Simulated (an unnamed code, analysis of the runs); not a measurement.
# Scatterers in a linear Rh chain, part 5 of 5

Wanted: T(E), conductance and thermopower of the chain with each of a few defects.

unnamed code; DFT PBEsol, plane waves, PAW; relaxation of a chain's period (the session's first sound run).

So far, conductance of the junction (G₀): step 5 (transmission between the leads, defect one Rh replaced by Mg) 1.06; step 7 (the open system, defect one atom moved sideways, not relaxed) 4.01.

## Step 10: Transmission, defect one Rh replaced by In

This step: DFT PBEsol, plane waves, PAW; transmission of a junction in a chain (unnamed code).

The transmission is computed for this geometry in the same way.

The input, input.yaml:

```yaml
crystal:
  lattice:
    - [7.5, 0.0, 0.0]
    - [0.0, 7.5, 0.0]
    - [0.0, 0.0, 26.5386145564]
  atoms:
    - { symbol: Rh, position: [0.5, 0.5, 0.0], spin: 0.34 }
    - { symbol: Rh, position: [0.5, 0.5, 0.083333333], spin: 0.34 }
    - { symbol: Rh, position: [0.5, 0.5, 0.166666667], spin: 0.34 }
    - { symbol: Rh, position: [0.5, 0.5, 0.25], spin: 0.34 }
    - { symbol: Rh, position: [0.5, 0.5, 0.3288890315], spin: 0.31 }
    - { symbol: Rh, position: [0.5, 0.5, 0.4090687635], spin: 0.32 }
    - { symbol: In, position: [0.5, 0.5, 0.5] }
    - { symbol: Rh, position: [0.5, 0.5, 0.5909312365], spin: 0.32 }
    - { symbol: Rh, position: [0.5, 0.5, 0.6711109685], spin: 0.31 }
    - { symbol: Rh, position: [0.5, 0.5, 0.75], spin: 0.34 }
    - { symbol: Rh, position: [0.5, 0.5, 0.833333333], spin: 0.34 }
    - { symbol: Rh, position: [0.5, 0.5, 0.916666667], spin: 0.34 }
magnetization:
  spin_polarized: true
kpoints:
  mp_grid: { grid: [1, 1, 5] }
scf:
  occupations: { method: fermi_dirac, width: 0.05 }
hamiltonian:
  xc: pbesol
output:
  transmission:
    e_range: [-2, 2]
    de: 0.035
    kmesh: [1, 1]
    reduced_basis: true
    leads: [[11, 0]]
  dos: { projected: true, e_range: [-4, 3] }
  write_potential: true
  write_density: true
  volumetric_format: npy
```

Command:

```console
dft run input.yaml --threads 4 --pin off --max-ram 8192MiB --backend cpu --events-out ev --progress --plain --runs-dir out
```

Numbers of over 12 decimals in the logs are rounded to 6 here.

Output:

```text
[...]
Crystal: 12 atoms, lattice volume = 1492.797 Å³
Basis set: ecut = 420 eV, 29241 PW (Γ)
Bands: 123, of which v1, the nominal top of the filled ones, is band 100 counted from 1 (99 counted from 0)
Symmetry: 16 space group operations
[...]
k-points: 3 of 5
[...]
Starting moments: Σ|m| = 3.64 μB on 11 of 12 sites
[...]
SCF iter  14: F=-75209.071652 eV  HF=-75209.071652 eV  |F-HF|=1.10e-8  |Δ(HF+E_count)|=   2.59e-9  Δρ=3.71e-7 (↑1.82e-7 ↓3.71e-7)  dr2=1.25e-8  dr2_m=3.27e-10  M=2.959 μB ∫|m|=3.004 μB  ethr=5.00e-11  ⟨swp⟩=9.8  Hψ=2091  notcnv=0
SCF 1 converged in 14 iterations: F = -75209.071652 eV  dr2 = 1.25e-8
[...]
transmission: 66 of 396 steps passed
transmission: 99 of 396 steps passed
[...]
transmission: 396 of 396 steps passed
[...]
SCF converged after 14 iterations
Magnetization: 2.9593 μB (101.4796 up, 98.5204 down)
Absolute magnetization: 2.9953 μB (∫|ρ↑−ρ↓|, with the PAW one-centre terms)
[...]
Per-site moments (μB) at R_I (Å): [(0.242902, 0.912265), (0.260957, 0.912265), (0.208627, 0.912265), (0.134533, 0.863612), (0.171661, 0.863612), (0.187231, 0.877742), (0.00743319, 0.995440), (0.187231, 0.877742), (0.171661, 0.863612), (0.134533, 0.863612), (0.208627, 0.912265), (0.260957, 0.912265)]
Free energy (F): -75209.071652 eV
[...]
Internal energy: -75208.778222 eV  (E = F + TS)
E sigma→0 (E₀):  -75208.924937 eV
Entropy (-TS):   -0.293431 eV (-24.453 meV/atom)
Fermi energy:    -2.157918 eV
[...]
--- Band table (eV; the first three rows and the last of 6) ---
  k-point 0 ↑: bands = [... 96 lower, -2.3996, -2.3990, -2.3601, -2.3597, -2.0314, -2.0314, -1.9217, -1.8954, ... 19 higher]
  k-point 1 ↑: bands = [... 96 lower, -2.3996, -2.3993, -2.3600, -2.3595, -2.1305, -2.1305, -2.1139, -1.7528, ... 19 higher]
  k-point 2 ↑: bands = [... 96 lower, -2.4001, -2.3999, -2.3599, -2.3593, -2.2870, -2.2715, -2.2715, -1.7358, ... 19 higher]
  k-point 2 ↓: bands = [... 96 lower, -2.2098, -2.2066, -2.1390, -2.1386, -2.1370, -2.1239, -2.1239, -1.5973, ... 19 higher]
--- Transmission ---
  basis      : 497 plane waves across, 33 finite elements along
  points     : 1, standing for a mesh of 1 x 1
[...]
filled         : 71.3 meV over the level at which it is neutral
    channels       : 4.000000e0 up, 4.000000e0 down
[...]
junction   : crystal 0 to crystal 0, 0.41 to 24.73 Å
    transmission   : 1.631629e0 up, 1.595732e0 down
[...]
conductance    : 2.2250e14 S/m² at 300 K (2.2264e14 on every other energy)
[...]
resistance     : 2.7674e-3 Ω µm² beyond half of each lead's own
```

Elapsed: 99 s, on 4 threads of Intel Xeon Platinum 8259CL at 2.50GHz (Skylake/Cascade Lake), shared host; peak memory 3.6 GiB; 6 min of CPU time.

Numbers from this step:

```yaml
energy_at_zero_smearing: -75208.9249 eV
total_moment: 2.959 μB
absolute_moment: 2.995 μB
transmission_at_the_energy_nearest_the_fermi_level_spin_up: 1.632
transmission_at_the_energy_nearest_the_fermi_level_spin_down: 1.596
channels_at_the_energy_nearest_the_fermi_level_spin_down: 4
step_of_the_lead_s_hamiltonian: 85.7 meV
conductance_of_the_junction: 1.615 G₀
```

Transmission against energy, zero at the Fermi level:

```csv
energy (eV),spin up,spin down
-2.00,0.902,0.891
-1.90,0.923,0.921
-1.79,0.942,0.947
-1.69,0.962,0.971
-1.58,0.989,0.997
-1.48,1.03,1.03
-1.37,1.11,1.08
-1.26,1.20,1.17
-1.23,1.10,1.19
-1.12,1.21,0.845
-1.02,1.12,1.19
-0.92,1.12,0.993
-0.81,1.16,0.976
-0.70,1.23,1.04
-0.60,1.31,1.14
-0.49,1.39,1.25
-0.39,1.46,1.34
-0.28,1.52,1.42
-0.18,1.57,1.49
-0.07,1.61,1.55
-0.01,1.63,1.60
0.07,1.65,1.64
0.17,1.67,1.70
0.28,1.68,1.75
0.38,1.69,1.80
0.48,1.71,1.85
0.59,1.75,1.89
0.69,1.82,1.93
0.80,1.91,1.98
0.91,2.03,2.03
1.01,2.18,2.09
1.11,2.39,2.13
1.22,2.42,2.14
1.36,0.818,2.05
1.47,0.799,1.62
1.57,0.781,0.801
1.68,0.764,0.783
1.78,0.747,0.766
1.89,0.731,0.749
1.99,0.716,0.733
```

The open channels of the lead by energy, zero at the Fermi level:

```csv
energy (eV),spin up,spin down
-2.000,3,3
-1.895,3,3
-1.790,3,3
-1.685,3,3
-1.615,5,3
-1.510,5,3
-1.405,5,5
-1.300,5,5
-1.195,5,5
-1.090,6,6
-0.985,6,6
-0.915,6,6
-0.810,6,6
-0.705,6,6
-0.600,6,6
-0.495,6,6
-0.390,6,6
-0.285,6,6
-0.215,4,6
-0.110,4,6
-0.005,4,4
0.100,4,4
0.205,4,4
0.310,4,4
0.415,4,4
0.485,4,4
0.590,4,4
0.695,4,4
0.800,4,4
0.905,4,4
1.010,4,4
1.115,3,4
1.185,3,4
1.290,3,3
1.395,1,3
1.500,1,3
1.605,1,1
1.710,1,1
1.815,1,1
1.885,1,1
```

Projected DOS an atom over height of the atomic layer and energy from the Fermi level. Layers: Rh Rh Rh Rh Rh Rh In Rh Rh Rh Rh Rh (hydrogen named only where alone); broadened by a Gaussian of 0.15 eV, since few k-points sample the long cell.

Ten even steps from '0' (0.07 states/eV) to '9' (5.14 states/eV), each cell a mean:
```
232210101223
233321112333
112331113321
112221212221
211121112111
443344144334
576469196467
467349094376
576537173567
666646064666
768443034486
856454045465
523783038732
010442024401
030303030303
010101010101
201101010110
302102020120
112001010021
023011011032
011000000011
331010001013
```
Columns: height of the atomic layer (Å) from 0 to 24.3 (not evenly spaced); rows upwards: energy from the Fermi level (eV) from -3.98 to 1.47.

Site moment by atom:

```csv
atom,site moment (μB)
Rh1,0.243
Rh2,0.261
Rh3,0.209
Rh4,0.135
Rh5,0.172
Rh6,0.187
In7,0.007
Rh8,0.187
Rh9,0.172
Rh10,0.135
Rh11,0.209
Rh12,0.261
```

The conductance is 1.62 G₀, with 4 spin-up and 4 spin-down channels open in the lead. The lead's Hamiltonian steps by 85.7 meV, which the program calls too much for a lead.

## Step 11: Conductance and thermopower from T(E)

This step: Landauer integrals over the computed T(E), interpolated linearly between its energies (analysis of the runs above).

This step gave:

```yaml
conductance_at_300_k_interpolated_from_t_e: 1.615 G₀
thermopower_at_300_k: -1.955 μV/K
lorenz_number_over_l0: 0.9982
spin_polarisation_of_the_transmission: 1.056 %
```

T(E) held rigid; rough near sharp steps of T(E). Conductance at 300 K against shift of the leads' level:

| shift of the leads' level (eV) | conductance at 300 K (G₀) |
| --- | --- |
| -1.6 | 0.988 |
| -1.4 | 1.08 |
| -1.2 | 1.04 |
| -1.0 | 1.11 |
| -0.8 | 1.08 |
| -0.6 | 1.22 |
| -0.4 | 1.39 |
| -0.2 | 1.52 |
| 0.0 | 1.62 |
| 0.2 | 1.69 |
| 0.4 | 1.75 |
| 0.6 | 1.83 |
| 0.8 | 1.95 |
| 1.0 | 2.12 |
| 1.2 | 2.25 |
| 1.4 | 1.37 |
| 1.6 | 0.797 |

T(E) held rigid; rough near sharp steps of T(E). Thermopower at 300 K against shift of the leads' level:

```
shift of the leads' level (eV)  thermopower at 300 K (μV/K)
                         -1.65                        -1.84
                         -1.55                        -2.53
                         -1.40                        -4.50
                         -1.30                       -0.678
                         -1.20                         9.19
                         -1.10                        -6.17
                         -0.95                         3.25
                         -0.85                        -1.14
                         -0.75                        -4.14
                         -0.65                        -5.15
                         -0.50                        -4.75
                         -0.40                        -3.93
                         -0.30                        -3.15
                         -0.15                        -2.42
                         -0.05                        -2.09
                          0.05                        -1.82
                          0.15                        -1.55
                          0.30                        -1.29
                          0.40                        -1.30
                          0.50                        -1.49
                          0.65                        -2.08
                          0.75                        -2.58
                          0.85                        -3.04
                          0.95                        -3.27
                          1.10                        -2.94
                          1.20                         3.19
                          1.30                         25.7
                          1.40                         16.4
                          1.55                         18.3
                          1.65                         2.71
```

The two levels move by half the bias each and T(E) is held rigid. Current from the zero-bias T(E) against bias:

```
bias (V)  current from the zero-bias T(E) (μA)
   0.000                                     0
   0.100                                  12.5
   0.200                                  25.0
   0.300                                  37.5
   0.400                                  50.0
   0.500                                  62.4
   0.600                                  74.7
   0.700                                  87.0
   0.800                                  99.3
   0.900                                   111
   1.000                                   123
   1.100                                   135
   1.200                                   147
   1.300                                   159
   1.400                                   171
   1.500                                   182
   1.600                                   194
   1.700                                   206
   1.800                                   218
   1.900                                   230
   2.000                                   242
```

The thermopower is -1.95 μV/K. The Lorenz ratio is 1.00, where the Wiedemann-Franz law gives 1. Moving the level by up to 0.1 eV either way gives -2.2 to -1.7 μV/K.

## Step 12: A varied input

This step: DFT PBEsol, plane waves, PAW; transmission of a junction in a chain; changed: output.transmission.leads = [[0, 6], [1, 11]], scf.max_iter = 80 (unnamed code).

System of this step: linear Rh chain, one Rh replaced by Mg. The cell holds 12 atoms: 11 Rh and 1 Mg. Its edges and angles: a = 7.500 Å, b = 7.500 Å, c = 26.521 Å, α = 90.0°, β = 90.0°, γ = 90.0°. Regions: held atoms, 7 atoms (7 Rh); free atoms, 5 atoms (4 Rh and 1 Mg). Vacuum lies along a and b. The structure's axis is c.

The input of the transmission run (one Rh replaced by Mg) is made doubtful on purpose. The ELF is not written this time.

The input, input.yaml:

```yaml
crystal:
  lattice:
    - [7.5, 0.0, 0.0]
    - [0.0, 7.5, 0.0]
    - [0.0, 0.0, 26.5206145564]
  atoms:
    - { symbol: Rh, position: [0.5, 0.5, 0.0], spin: 0.34 }
    - { symbol: Rh, position: [0.5, 0.5, 0.083389893], spin: 0.34 }
    - { symbol: Rh, position: [0.5, 0.5, 0.166779786], spin: 0.34 }
    - { symbol: Rh, position: [0.5, 0.5, 0.250169679], spin: 0.34 }
    - { symbol: Rh, position: [0.5, 0.5, 0.3293344802], spin: 0.28 }
    - { symbol: Rh, position: [0.5, 0.5, 0.4099633137], spin: 0.39 }
    - { symbol: Mg, position: [0.5, 0.5, 0.5] }
    - { symbol: Rh, position: [0.5, 0.5, 0.5900366863], spin: 0.39 }
    - { symbol: Rh, position: [0.5, 0.5, 0.6706655198], spin: 0.28 }
    - { symbol: Rh, position: [0.5, 0.5, 0.749830321], spin: 0.34 }
    - { symbol: Rh, position: [0.5, 0.5, 0.833220214], spin: 0.34 }
    - { symbol: Rh, position: [0.5, 0.5, 0.916610107], spin: 0.34 }
magnetization:
  spin_polarized: true
kpoints:
  mp_grid: { grid: [1, 1, 5] }
scf:
  occupations: { method: fermi_dirac, width: 0.05 }
  max_iter: 80
hamiltonian:
  xc: pbesol
output:
  transmission:
    e_range: [-2, 2]
    de: 0.035
    kmesh: [1, 1]
    reduced_basis: true
    leads: [[0, 6], [1, 11]]
  dos: { projected: true, e_range: [-4, 3] }
  write_potential: true
  write_density: true
  volumetric_format: npy
```

Output:

```text
Error: inconsistent input (output.transmission.leads, crystal): the sites of the lead [0, 6] differ in their species, or no multiple of their step up to half the cell repeats the moments and Hubbard potentials there.
List the leads and leave barriers out. Name each by two sites of one ion a step apart, counted from 0. A search, which can't tell a lead from a barrier or a film with its gap, finds:
  [11, 0]  Rh1, period 2.2116 Å from a height of 24.72 Å
```

Elapsed: 0.18 s, on 4 threads; peak memory 0.11 GiB.

The program refused the input before any cycle.

The program's message: “Error: inconsistent input (output.transmission.leads, crystal): the sites of the lead [0, 6] differ in their species, or no multiple of their step up to half the cell repeats the moments and Hubbard p …”

The change that led to it: output.transmission.leads = [[0, 6], [1, 11]].

## Step 13: Outcome

| Property | Result |
| --- | --- |
| conductance of the perfect wire | 4.87 G₀ |
| conductance, one Rh replaced by Mg | 1.06 G₀ |
| thermopower, one Rh replaced by Mg | -0.418 μV/K |
| conductance, one atom moved sideways, not relaxed | 4.01 G₀ |
| thermopower, one atom moved sideways, not relaxed | 5.22 μV/K |
| conductance, one Rh replaced by In | 1.62 G₀ |
| thermopower, one Rh replaced by In | -1.95 μV/K |

The lowest conductance comes with one Rh replaced by Mg (1.06 G₀) and the highest with one atom moved sideways, not relaxed (4.01 G₀). With one Rh replaced by Mg, 25 % of the conductance of that run's own lead (4.23 G₀) is left, but 22 % of the perfect wire's own run (4.87 G₀): the two leads differ, so the share is not well defined. With one atom moved sideways, not relaxed, 84 % of the conductance of that run's own lead (4.75 G₀) is left. With one Rh replaced by In, 38 % of the conductance of that run's own lead (4.23 G₀) is left, but 33 % of the perfect wire's own run (4.87 G₀): the two leads differ, so the share is not well defined. Transport is coherent and elastic here: the atoms are frozen, so scattering by vibrations plays no part. In 2 junction runs the lead taken from the cell conducts 4.23 G₀ against 4.87 G₀ for the perfect chain's own run, a sign of another magnetic state or a shifted level there. The free region is short: held atoms still bear up to 1.4 eV/Å after a relaxation. No search over magnetic orders was made; another may lie lower. In 2 runs the program finds the step of the lead's Hamiltonian too large, so longer leads may change the transmission. For the perfect chain only parallel moments were started; its antiparallel and spiral orders were not tested. Conductances of a perfect chain off the multiples of half a G0 come from band edges within the thermal window; the square box also splits pairs of bands that an isolated chain keeps degenerate, which moves such edges. The lead's cell of one atom keeps the chain straight and evenly spaced; a zigzag or dimerised form may lie lower.

[Logs are printed without paths, hosts, clocks, repeated set-up lines and the standing remarks that a program may print on its own settings, such as how far it seeks lower states.]

[Hosts, paths, dates, database ids (printed as entryN), source tags and the programs' standing remarks are cut or masked in the printed files.]
